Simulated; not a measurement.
# The arsenene bilayer (AB) under a gate, part 2 of 3

How does the arsenene bilayer (AB) take up charge from its gate?

Plane-wave DFT, PBE-D3(BJ), built-in PAW (set soft_1); PAW set soft_1.

So far. Step 2 (Relaxing the slab): The lattice constant a goes from 3.610 to 3.670 Å.

## 3. Gated layer, added electrons 0

The slab is cut off from its images along the normal. A charged sheet stands for each gate, the layer takes the opposite charge, and a barrier ahead of the sheet keeps electrons from leaking to it. The uncharged case sets the zero; a dense mesh is needed because few carriers fill a small part of the zone.

The cell differs from the one that the last finished run ended in (c 42.600 → 40.722 Å).

input.yaml reads:

```yaml
crystal:
  lattice:
    - [3.6701503881, 0.0, 0.0]
    - [-1.835075194, 3.1784434718, 0.0]
    - [0.0, 0.0, 40.7217198462]
  atoms:
    - { symbol: As, position: [0.6666666667, 0.3333333333, 0.4395688607] }
    - { symbol: As, position: [0.3333333333, 0.6666666667, 0.4726160032] }
    - { symbol: As, position: [0.0, 0.0, 0.5273839968] }
    - { symbol: As, position: [0.6666666667, 0.3333333333, 0.5604311393] }
  periodic: [true, true, false]
  symmetry: { detect: true }
kpoints:
  mp_grid: { grid: [78, 78, 1] }
  band_path:
    path: [[0, 0, 0], [0.5, 0, 0], [0.33333333, 0.33333333, 0], [0, 0, 0]]
    npoints: 16
hamiltonian:
  xc: pbe
  dispersion: d3bj
  pseudopotentials: { kind: paw, paw: { folder: soft_1 } }
scf:
  occupations: { method: fermi_dirac, width: 0.02585 }
  convergence: { dr2_threshold: 1.0e-10 }
output:
  forces: true
  eigenvalues: true
  dos: { projected: true, e_range: [-3, 3], de: 0.01 }
  write_potential: true
  write_density: true
  volumetric_format: npy
  elf: true
external_charges:
  - { charge: 0, barrier: 10, axis: 3, height: 26.322, sigma: 0.25 }
```

Command:

```sh
> dft run input.yaml --threads 4 --pin off --max-ram 16384MiB --backend cpu --events-out ev --progress --plain --runs-dir out
```

Numbers of over 12 decimals in the logs are rounded to 6 here.

Output:

```text
[...]
Crystal: 4 atoms, lattice volume = 475.034 Å³
Basis set: ecut = 420 eV, 9245 PW (Γ), exchange–correlation on 50×50×576 points (8 copies of the dense FFT grid, shifted against one another)
Bands: 36, of which v1, the nominal top of the filled ones, is band 30 counted from 1 (29 counted from 0)
Symmetry: 6 space group operations
k-points: 547 of 6084 (time reversal used)
[...]
SCF iter  13: F=-19425.680659 eV  HF=-19425.680659 eV  |F-HF|=8.73e-11  |Δ(HF+E_count)|=  5.31e-10  Δρ=2.65e-8  dr2=2.52e-12  ethr=1.00e-12  ⟨swp⟩=19.9  Hψ=146479  notcnv=0
SCF 1 converged in 13 iterations: F = -19425.680659 eV  dr2 = 2.52e-12
[...]
NSCF: frozen V_eff on 49 k-points
[...]
SCF converged after 13 iterations
Free energy (F): -19425.680659 eV
[...]
Internal energy: -19425.680028 eV  (E = F + TS)
E sigma→0 (E₀):  -19425.680344 eV
Entropy (-TS):   -0.000631 eV (-0.158 meV/atom)
Fermi energy:    -4.103935 eV
[...]
--- Forces (eV/Å), atoms and charges each counted from 1 ---
  atom   1  As     0.00000000     0.00000000    -0.00332234
  atom   2  As     0.00000000    -0.00000000     0.00664521
  atom   3  As     0.00000000     0.00000000    -0.00931338
  atom   4  As    -0.00000000    -0.00000000    -0.00548354
  external charge   1     0.00000000     0.00000000     0.01147401
  max |Σ_I F_I| component, the external charges' with the atoms': 5.20e-8 eV/Å
--- Band table (eV; the first three rows and the last of 547) ---
  k-point 0: bands = [... 26 lower, -5.8235, -5.6359, -5.6359, -4.5643, -3.9699, -2.6930, -2.6930, -2.0781, ... 2 higher]
  k-point 1: bands = [... 26 lower, -5.8323, -5.6624, -5.6368, -4.5434, -3.9383, -2.7198, -2.6878, -2.0505, ... 2 higher]
  k-point 2: bands = [... 26 lower, -5.8573, -5.7353, -5.6407, -4.4865, -3.8521, -2.7857, -2.6724, -1.9825, ... 2 higher]
  k-point 546: bands = [... 26 lower, -8.0706, -7.4641, -7.4633, -6.7515, -2.9073, -2.9064, -1.8587, -0.0791, ... 2 higher]
```

Elapsed: 6.3 min, on 4 threads of Arm Neoverse V1, shared host; peak memory 5.5 GiB.

Numbers from this step:

```yaml
energy_at_zero_smearing: -19425.6803 eV
gap_along_the_path: 0.1056 eV
smallest_direct_gap_along_the_path: 0.5944 eV
gap_the_smaller_of_path_and_mesh: 0.09648 eV
potential_beyond_the_upper_barrier_and_gate_less_the_barrier_from_the_fermi_level: 4.073 eV
```

Running mean over a fixed 2.7 Å (it still follows the layers) of the planar mean; beyond a gate it holds the 10 eV model barrier. Table of electron's electrostatic potential energy less the Fermi level by z:

z (Å), electron's electrostatic potential energy less the Fermi level (eV) and a bar from the least value:
```
        4        4.1 #############
        6        4.1 #############
        8        4.1 #############
       10        4.1 #############
       12        4.1 #############
       14        4.1 #############
       16        3.0 ###########
       18       -2.9 #
       20       -2.3 ##
       22       -3.6 
       24        1.2 ########
       26        7.8 ###################
       28       14.0 ##############################
       30       14.1 ##############################
       32       14.1 ##############################
       34       14.1 ##############################
       36       14.1 ##############################
```

The density of states has structure finer than the step of the table below, so its rows give means over 0.1 eV, whole bins alone (the curve runs from -3 to 2.04 eV). Peaks (eV: height): -2.91: 6.08, -2.65: 4.58, -1.93: 6.14, 0.92: 4.68, 1.41: 4.80, 1.66: 5.71, 2.01: 4.82.

Density of states against energy, zero at the Fermi level of the run, which the smearing sets inside the gap; means over each step:

energy (eV), density of states (states/eV a cell) and a bar:
```
     -2.9       4.85 ###########################
     -2.8       3.12 ##################
     -2.7       2.49 ##############
     -2.6       2.33 #############
     -2.5       2.02 ###########
     -2.4       2.02 ###########
     -2.3       2.05 ###########
     -2.2       2.09 ############
     -2.1       2.62 ###############
     -2.0       3.22 ##################
     -1.9       3.39 ###################
     -1.8       2.69 ###############
     -1.7       1.97 ###########
     -1.6       1.82 ##########
     -1.5       1.68 #########
     -1.4       1.57 #########
     -1.3       1.08 ######
     -1.2       0.78 ####
     -1.1       0.63 ###
     -1.0       0.54 ###
     -0.9       0.48 ##
     -0.8       0.43 ##
     -0.7       0.40 ##
     -0.6       0.37 ##
     -0.5       0.35 ##
     -0.4       0.39 ##
     -0.3       0.40 ##
     -0.2       0.45 ##
     -0.1       0.73 ####
      0.0       0.04 
      0.1       0.76 ####
      0.2       1.00 #####
      0.3       1.00 #####
      0.4       0.89 #####
      0.5       0.90 #####
      0.6       1.00 #####
      0.7       1.73 ##########
      0.8       3.25 ##################
      0.9       3.74 #####################
      1.0       3.38 ###################
      1.1       3.01 #################
      1.2       1.83 ##########
      1.3       3.00 #################
      1.4       3.91 ######################
      1.5       3.18 ##################
      1.6       4.68 ##########################
      1.7       5.29 ##############################
      1.8       3.80 #####################
      1.9       2.95 #################
```

Projected DOS per atom over height of the atomic layer and energy from the Fermi level. Layers: As As As As from below.

Ten even steps from '_' (0.07 states/eV) to '@' (1.35 states/eV), each cell a mean:
```
**====**
%%####%%
**++++**
==----==
**++++**
++----++
..____..
..____..
________
________
________
________
________
________
........
--....--
==----==
##====##
--------
--------
==----==
@@****@@
```
Columns: height of the atomic layer (Å) from 17.9 to 22.8 (not evenly spaced); rows upwards: energy from the Fermi level (eV) from -2.98 to 2.02.

The electronic bands at the labelled points (eV, zero at the Fermi level of the run, which the smearing sets inside the gap):

```
  point  band 27  band 28  band 29  band 30  band 31  band 32  band 33  band 34
      Γ    -1.72    -1.53    -1.53    -0.46     0.13     1.41     1.41     2.03
halfway    -3.01    -2.38    -2.21    -1.34     0.47     1.76     2.20     2.47
      M    -3.74    -3.43    -3.04    -1.91     0.25     1.06     1.67     2.15
halfway    -4.20    -4.06    -2.82    -2.02     0.72     1.82     1.86     2.95
      K    -3.97    -3.36    -3.36    -2.65     1.20     1.20     2.25     4.02
halfway    -3.68    -3.54    -2.00    -1.04     0.87     1.88     2.34     2.54
      Γ    -1.72    -1.53    -1.53    -0.46     0.13     1.41     1.41     2.03
```

Electrostatic potential energy in the ca plane at fractional y = 0.333, with atoms of As within 0.2 Å of it. With pseudopotentials it is smooth inside the atoms' cores, unlike the true potential.

Ten even steps from '0' (-21 eV) to '9' (10 eV), each cell a mean:
```
66666666666666531124555665554211356666678999
66666666666665301202556666541021046666678999
66666666666665218930456666540497125666678999
66666666666665219930456666540598125666678999
66666666666665303301456666541132046666678999
66666666666666531024555665553101356666678999
66666666666666654444445555444444566666678999
66666666666666665554334554334556666666678999
66666666666666666554334554334556666666678999
66666666666666655554445555444555566666678999
```
Columns run along c (16.0 Å, from fractional 0.29 to 0.68 of the cell; values clipped at the 3rd and 97th percentile), rows up along a (3.7 Å). Atoms in or near the plane, at fractional coordinates: As at (0.44, 0.67), As at (0.56, 0.67).

Valence density in the ca plane at fractional y = 0.333, with atoms of As within 0.2 Å of it. It is the smooth field of the valence electrons, not physical close to the nuclei.

Ten steps, logarithmic in the rise over the least value, from '0' (0 e/Å³) to '9' (27 e/Å³), each cell a mean:
```
00000000000000012221110000111222100000000000
00000000000000135532100000012455210000000000
00000000000001259962100000012798420000000000
00000000000001259962100000012798420000000000
00000000000000136642100000012465310000000000
00000000000000112221110000111222100000000000
00000000000000001111111001111111000000000000
00000000000000000011111111111100000000000000
00000000000000000011111111111100000000000000
00000000000000001111111001111111000000000000
```
Columns run along c (16.0 Å, from fractional 0.29 to 0.68 of the cell), rows up along a (3.7 Å). Atoms in or near the plane, at fractional coordinates: As at (0.44, 0.67), As at (0.56, 0.67).

ELF in the ca plane at fractional y = 0.333, with atoms of As within 0.2 Å of it. It is the smooth field of the valence electrons, not physical close to the nuclei.

Values, 6 rows by 16 columns, each cell a mean:
```
0.00 0.00 0.00 0.09 0.55 0.74 0.58 0.45 0.12 0.30 0.58 0.66 0.71 0.24 0.01 0.00
0.00 0.00 0.01 0.21 0.77 0.68 0.25 0.36 0.04 0.20 0.38 0.40 0.86 0.45 0.04 0.00
0.00 0.00 0.01 0.18 0.74 0.72 0.35 0.39 0.06 0.21 0.45 0.49 0.84 0.40 0.03 0.00
0.00 0.00 0.00 0.05 0.40 0.65 0.59 0.49 0.19 0.36 0.59 0.62 0.56 0.15 0.01 0.00
0.00 0.00 0.00 0.01 0.04 0.15 0.35 0.52 0.35 0.50 0.45 0.21 0.08 0.01 0.00 0.00
0.00 0.00 0.00 0.01 0.09 0.28 0.43 0.52 0.32 0.47 0.50 0.34 0.17 0.03 0.00 0.00
```
Columns run along c (16.0 Å, from fractional 0.29 to 0.68 of the cell), rows up along a (3.7 Å). Atoms in or near the plane, at fractional coordinates: As at (0.44, 0.67), As at (0.56, 0.67).

The gap, the smaller of path and mesh, is 0.096 eV.

## 4. Gated layer, added electrons 1×10¹³ per cm²

input.yaml, the sections that differ from step 3:

```yaml
total_charge: -0.011665
kpoints:
  mp_grid: { grid: [78, 78, 1] }
output:
  forces: true
  eigenvalues: true
  write_potential: true
  write_density: true
  volumetric_format: npy
external_charges:
  - { charge: 0, barrier: 10, axis: 3, height: 26.322, sigma: 0.25 }
  - { charge: 0.011665, axis: 3, height: 27.822, sigma: 0.5 }
# crystal, hamiltonian, scf: as in step 3
```

Output:

```text
[...]
Crystal: 4 atoms, lattice volume = 475.034 Å³
Basis set: ecut = 420 eV, 9245 PW (Γ), exchange–correlation on 50×50×576 points (8 copies of the dense FFT grid, shifted against one another)
Bands: 37, of which v1, the nominal top of the filled ones, is band 30 counted from 1 (29 counted from 0)
Symmetry: 6 space group operations
k-points: 547 of 6084 (time reversal used)
[...]
SCF iter  12: F=-19425.724274 eV  HF=-19425.724274 eV  |F-HF|=1.35e-10  |Δ(HF+E_count)|=  2.44e-10  Δρ=5.11e-8  dr2=6.44e-11  ethr=1.00e-12  ⟨swp⟩=21.8  Hψ=158956  notcnv=0
SCF 1 converged in 12 iterations: F = -19425.724274 eV  dr2 = 6.44e-11
  Residual-converged pass: ⟨swp⟩=1.0  Hψ=22455  notcnv=0  max |occ|·‖R‖ = 7.1e-9 eV (tolerance 1.0e-8 eV)  dr2=6.44e-11  dr2_onsite=5.96e-12  max |Δocc| = 1.6e-12
[...]
WARN: The output density's exchange-correlation potential varies sharply where the density is thin. Do not read a vacuum level from v_tot or v_xc, or from such a field of the output density. On a cell that repeats whose density bears no net charge and no dipole along the vacuum's axis use v_es (v_loc + v_h of the components); under efield.dipole_correction with no amplitude use v_es + v_field, which holds any externa [...]
SCF converged after 12 iterations
Free energy (F): -19425.724274 eV
[...]
Internal energy: -19425.723385 eV  (E = F + TS)
E sigma→0 (E₀):  -19425.723829 eV
Entropy (-TS):   -0.000889 eV (-0.222 meV/atom)
Fermi energy:    -3.731843 eV
[...]
--- Forces (eV/Å), atoms and charges each counted from 1 ---
  atom   1  As     0.00000000    -0.00000000    -0.00405666
  atom   2  As     0.00000000    -0.00000000     0.00476404
  atom   3  As     0.00000000     0.00000000     0.00104404
  atom   4  As    -0.00000000    -0.00000000    -0.01361087
  external charge   1     0.00000000     0.00000000     0.01291402
  external charge   2     0.00000000     0.00000000    -0.00105465
  max |Σ_I F_I| component, the external charges' with the atoms': 8.35e-8 eV/Å
--- Band table (eV; the first three rows and the last of 547) ---
  k-point 0: bands = [... 26 lower, -5.4863, -5.2983, -5.2983, -4.2415, -3.6375, -2.3567, -2.3567, -1.7421, ... 3 higher]
  k-point 1: bands = [... 26 lower, -5.4950, -5.3252, -5.2993, -4.2204, -3.6059, -2.3835, -2.3515, -1.7146, ... 3 higher]
  k-point 2: bands = [... 26 lower, -5.5200, -5.3988, -5.3032, -4.1632, -3.5194, -2.4494, -2.3361, -1.6467, ... 3 higher]
  k-point 546: bands = [... 26 lower, -7.7387, -7.1323, -7.1255, -6.4219, -2.5821, -2.5731, -1.5313, 0.2412, ... 3 higher]
```

It took 6.1 min on 4 threads; peak memory 5.5 GiB; 24 min of CPU time.

This step gave:

```
energy at zero smearing                                                             : -19425.7238 eV
potential beyond the upper barrier and gate, less the barrier, from the Fermi level : 3.358 eV
```

Against the uncharged case this takes +0.72 V.

## 5. Gated layer, added electrons 3×10¹³ per cm²

Edit input.yaml of step 4 so:

```diff
@@ -12,3 +12,3 @@
   symmetry: { detect: true }
-total_charge: -0.011665
+total_charge: -0.034996
 kpoints:
@@ -30,2 +30,2 @@
   - { charge: 0, barrier: 10, axis: 3, height: 26.322, sigma: 0.25 }
-  - { charge: 0.011665, axis: 3, height: 27.822, sigma: 0.5 }
+  - { charge: 0.034996, axis: 3, height: 27.822, sigma: 0.5 }
```

Output:

```text
[...]
Crystal: 4 atoms, lattice volume = 475.034 Å³
Basis set: ecut = 420 eV, 9245 PW (Γ), exchange–correlation on 50×50×576 points (8 copies of the dense FFT grid, shifted against one another)
Bands: 37, of which v1, the nominal top of the filled ones, is band 30 counted from 1 (29 counted from 0)
Symmetry: 6 space group operations
k-points: 547 of 6084 (time reversal used)
[...]
--- Band table (eV; the first three rows and the last of 547) ---
  k-point 0: bands = [... 26 lower, -4.8181, -4.6284, -4.6284, -3.6042, -2.9776, -1.6900, -1.6900, -1.0761, ... 3 higher]
  k-point 1: bands = [... 26 lower, -4.8268, -4.6557, -4.6294, -3.5826, -2.9457, -1.7169, -1.6849, -1.0486, ... 3 higher]
  k-point 2: bands = [... 26 lower, -4.8517, -4.7309, -4.6333, -3.5243, -2.8589, -1.7829, -1.6695, -0.9809, ... 3 higher]
  k-point 546: bands = [... 26 lower, -7.0816, -6.4745, -6.4561, -5.7681, -1.9380, -1.9128, -0.8835, 0.8734, ... 3 higher]
[key lines of the parts left out:]
SCF converged after 11 iterations
Free energy (F): -19425.788827 eV
Fermi energy:    -3.032031 eV
```

It took 6 min on 4 threads; peak memory 5.5 GiB; 24 min of CPU time.

Against the uncharged case this takes +2.09 V.

## 6. Gated layer, added electrons 6×10¹³ per cm²

Edit input.yaml of step 5 so:

```diff
@@ -12,3 +12,3 @@
   symmetry: { detect: true }
-total_charge: -0.034996
+total_charge: -0.069992
 kpoints:
@@ -30,2 +30,2 @@
   - { charge: 0, barrier: 10, axis: 3, height: 26.322, sigma: 0.25 }
-  - { charge: 0.034996, axis: 3, height: 27.822, sigma: 0.5 }
+  - { charge: 0.069992, axis: 3, height: 27.822, sigma: 0.5 }
```

Output:

```text
[...]
Crystal: 4 atoms, lattice volume = 475.034 Å³
Basis set: ecut = 420 eV, 9245 PW (Γ), exchange–correlation on 50×50×576 points (8 copies of the dense FFT grid, shifted against one another)
Bands: 37, of which v1, the nominal top of the filled ones, is band 30 counted from 1 (29 counted from 0)
Symmetry: 6 space group operations
k-points: 547 of 6084 (time reversal used)
[...]
--- Band table (eV; the first three rows and the last of 547) ---
  k-point 0: bands = [... 26 lower, -3.8381, -3.6433, -3.6433, -2.6741, -2.0068, -0.7113, -0.7113, -0.0983, ... 3 higher]
  k-point 1: bands = [... 26 lower, -3.8467, -3.6713, -3.6444, -2.6517, -1.9749, -0.7382, -0.7062, -0.0710, ... 3 higher]
  k-point 2: bands = [... 26 lower, -3.8715, -3.7483, -3.6485, -2.5915, -1.8878, -0.8043, -0.6909, -0.0039, ... 3 higher]
  k-point 546: bands = [... 26 lower, -6.1175, -5.5084, -5.4732, -4.8070, -0.9931, -0.9441, 0.0656, 1.7974, ... 3 higher]
[key lines of the parts left out:]
SCF converged after 11 iterations
Free energy (F): -19425.830837 eV
Fermi energy:    -2.022833 eV
```

It took 6 min on 4 threads; peak memory 5.5 GiB.

Against the uncharged case this takes +4.10 V.

## 7. Gated layer, added electrons 10×10¹³ per cm²

Edit input.yaml of step 6 so:

```diff
@@ -12,3 +12,3 @@
   symmetry: { detect: true }
-total_charge: -0.069992
+total_charge: -0.116654
 kpoints:
@@ -30,2 +30,2 @@
   - { charge: 0, barrier: 10, axis: 3, height: 26.322, sigma: 0.25 }
-  - { charge: 0.069992, axis: 3, height: 27.822, sigma: 0.5 }
+  - { charge: 0.116654, axis: 3, height: 27.822, sigma: 0.5 }
```

Output:

```text
[...]
Crystal: 4 atoms, lattice volume = 475.034 Å³
Basis set: ecut = 420 eV, 9245 PW (Γ), exchange–correlation on 50×50×576 points (8 copies of the dense FFT grid, shifted against one another)
Bands: 37, of which v1, the nominal top of the filled ones, is band 30 counted from 1 (29 counted from 0)
Symmetry: 6 space group operations
k-points: 547 of 6084 (time reversal used)
[...]
--- Band table (eV; the first three rows and the last of 547) ---
  k-point 0: bands = [... 26 lower, -2.5848, -2.3792, -2.3792, -1.4949, -0.7612, 0.5421, 0.5421, 1.1523, ... 3 higher]
  k-point 1: bands = [... 26 lower, -2.5933, -2.4079, -2.3804, -1.4711, -0.7293, 0.5152, 0.5472, 1.1790, ... 3 higher]
  k-point 2: bands = [... 26 lower, -2.6175, -2.4868, -2.3850, -1.4078, -0.6425, 0.4489, 0.5625, 1.2444, ... 3 higher]
  k-point 546: bands = [... 26 lower, -4.8835, -4.2698, -4.2138, -3.5734, 0.2158, 0.2956, 1.2776, 2.9712, ... 3 higher]
[key lines of the parts left out:]
SCF converged after 11 iterations
Free energy (F): -19425.788327 eV
Fermi energy:    -0.737322 eV
```

Elapsed: 5.8 min, on 4 threads; peak memory 5.5 GiB; 23 min of CPU time.

Running mean over a fixed 2.7 Å (it still follows the layers) of the planar mean; beyond a gate it holds the 10 eV model barrier. Table of electron's electrostatic potential energy less the Fermi level by z:

z (Å), electron's electrostatic potential energy less the Fermi level (eV) and a bar from the least value:
```
        4       4.06 ####################
        5       4.06 ####################
        6       4.06 ####################
        7       4.06 ####################
        8       4.06 ####################
        9       4.06 ####################
       10       4.06 ####################
       11       4.06 ####################
       12       4.06 ####################
       13       4.06 ####################
       14       4.06 ####################
       15       3.98 ####################
       16       2.92 #################
       17       0.25 ##########
       18      -2.95 ##
       19      -3.42 #
       20      -2.46 ###
       21      -2.91 ##
       22      -3.75 
       23      -2.52 ###
       24       0.42 ###########
       25       2.11 ###############
       26       4.44 #####################
       27       6.59 ###########################
       28       7.92 ##############################
       29       7.48 #############################
       30       7.41 #############################
       31       7.41 #############################
       32       7.41 #############################
       33       7.41 #############################
       34       7.41 #############################
       35       7.41 #############################
       36       7.41 #############################
       37       7.41 #############################
```

Against the uncharged case this takes +6.66 V.

(Continued in part 3 of 3.)

[Logs are printed without paths, hosts, clocks, repeated set-up lines and the standing remarks that a program may print on its own settings, such as how far it seeks lower states.]

[Hosts, paths, dates, database ids (printed as entryN), source tags and the programs' standing remarks are cut or masked in the printed files.]

[Maps of the electrostatic potential energy from the program leave out the sawtooth potential of an applied field or a dipole correction, so their vacuum need not be flat; planar profiles and work functions include it.]

[The density of states shown here was stored with 400 of the rows of the run's finer table, so its peaks can read low, often by over a quarter, or be missed, and its means over a window can be off by a tenth or more.]
